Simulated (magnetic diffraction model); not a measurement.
**Solving a magnetic structure from powder neutron data: CrAgIF₃**

Space group Pnma (no. 62), a = 11.8260 Å, b = 6.3230 Å, c = 6.3740 Å.

| site | atom | x | y | z |
| --- | --- | --- | --- | --- |
| 4c | I | 0.9641 | 3/4 | 0.8928 |
| 4c | Ag | 0.8497 | 3/4 | 0.5494 |
| 4c | Cr | 0.1026 | 3/4 | 0.7084 |
| 4c | F | 0.5571 | 3/4 | 0.1019 |
| 8d | F | 0.1985 | 0.4980 | 0.7617 |

The compound is invented for this exercise: a known structure type with other elements, its cell scaled to their sizes and not relaxed.

Only Cr is taken to order (form factors of Cr3+); orders and moment sizes are assumed, and not adapted to the symmetry. Radiation: neutrons of λ = 1.8 Å, 8° to 35°; isotropic B of 0.41 Å² (I), 0.5 Å² (Ag), 0.55 Å² (Cr) and 0.57 Å² (F). Simulated constant-wavelength pattern: nuclear and magnetic terms add, the magnetic one as |2.695 fm × Σ f S⊥ exp(2πi Q·r) exp(−B s²)|², summed over all Q at one angle with the factor 1/(sin²θ cos θ). For collinear order S is the moment m, which repeats by lattice and centring translations R with the sign exp(−2πi k·R). Free-ion form factors, Sears's scattering lengths of 1992, no absorption; a label names one of the reflections at its angle. The strongest nuclear line in the range is 100, and lines under 0.2 are left out.

Above the ordering temperature:

| 2θ (°) | index | I |
| --- | --- | --- |
| 17.51 | (2 0 0) | 2.4 |
| 18.46 | (1 0 1) | 96.4 |
| 23.13 | (0 1 1) | 100.0 |
| 23.96 | (2 0 1) | 82.3 |
| 24.06 | (2 1 0) | 2.4 |
| 24.77 | (1 1 1) | 14.7 |
| 29.16 | (2 1 1) | 4.4 |
| 31.14 | (3 0 1) | 80.3 |
| 32.81 | (0 0 2) | 44.0 |
| 33.08 | (0 2 0) | 81.5 |
| 34.01 | (1 0 2) | 29.4 |

Below it (cell unchanged):

```
2θ (°)      I
 12.31  174.4
 17.48  112.7
 17.51    2.4
 18.46   96.4
 23.13  100.0
 23.96   82.3
 24.06    2.4
 24.77   14.7
 24.84   55.6
 26.20   49.1
 26.37    6.6
 29.06   38.1
 29.16    4.4
 29.21   11.6
 31.14   80.3
 32.81   44.0
 33.07   27.1
 33.08   81.5
 34.01   29.4
 34.13   24.8
 34.26   12.4
```

**Question.** Find the propagation vector, then choose among these models:
A. collinear moments along [001], 2.63 μB on Cr; signs + at (0.1026, 3/4, 0.7084), + at (0.3974, 1/4, 0.2084), − at (0.6026, 3/4, 0.7916), + at (0.8974, 1/4, 0.2916)
B. collinear moments along [010], 2.63 μB on Cr; signs + at (0.1026, 3/4, 0.7084), + at (0.3974, 1/4, 0.2084), − at (0.6026, 3/4, 0.7916), − at (0.8974, 1/4, 0.2916)
C. collinear moments along [010], 2.63 μB on Cr; signs + at (0.1026, 3/4, 0.7084), + at (0.3974, 1/4, 0.2084), − at (0.6026, 3/4, 0.7916), + at (0.8974, 1/4, 0.2916)
D. collinear moments along [001], 2.63 μB on Cr; signs + at (0.1026, 3/4, 0.7084), + at (0.3974, 1/4, 0.2084), − at (0.6026, 3/4, 0.7916), − at (0.8974, 1/4, 0.2916)

The new lines index as (1/2 1/2 1/2) at 12.31°, (3/2 1/2 1/2) at 17.48°, (5/2 1/2 1/2) at 24.84° and (1/2 1/2 3/2) at 26.20°, that is as H ± k with k = (1/2 1/2 1/2). Half indices mean that the moments reverse under translations with k·R a half-integer, and the magnetic cell has twice the primitive volume.

Magnetic intensity, observed (below minus above) and for each model:

| 2θ (°) | index | observed | A | B | C | D |
| --- | --- | --- | --- | --- | --- | --- |
| 12.31 | (1/2 1/2 1/2) | 174.4 | 176.6 | 174.4 | 174.4 | 176.6 |
| 17.48 | (3/2 1/2 1/2) | 112.7 | 113.2 | 112.7 | 112.7 | 113.2 |
| 26.20 | (1/2 1/2 3/2) | 49.1 | 6.9 | 49.1 | 49.1 | 6.9 |
| 26.37 | (1/2 3/2 1/2) | 6.6 | 48.5 | 6.6 | 6.6 | 48.5 |
| 29.06 | (3/2 1/2 -3/2) | 38.1 | 11.9 | 38.1 | 38.1 | 11.9 |
| 29.21 | (3/2 3/2 1/2) | 11.6 | 37.7 | 11.6 | 11.6 | 37.7 |
| 34.13 | (5/2 1/2 3/2) | 24.8 | 12.6 | 24.8 | 24.8 | 12.6 |
| 34.26 | (5/2 3/2 1/2) | 12.4 | 24.6 | 12.4 | 12.4 | 24.6 |

Models B and C match alike on every line, so these data can't choose among them (such ties are often domains of one structure).

The structure used: k = (1/2 1/2 1/2), collinear moments along [010], 2.63 μB on Cr; signs + at (0.1026, 3/4, 0.7084), + at (0.3974, 1/4, 0.2084), − at (0.6026, 3/4, 0.7916), + at (0.8974, 1/4, 0.2916).

[Logs are printed without paths, hosts, clocks, repeated set-up lines and the standing remarks that a program may print on its own settings, such as how far it seeks lower states.]
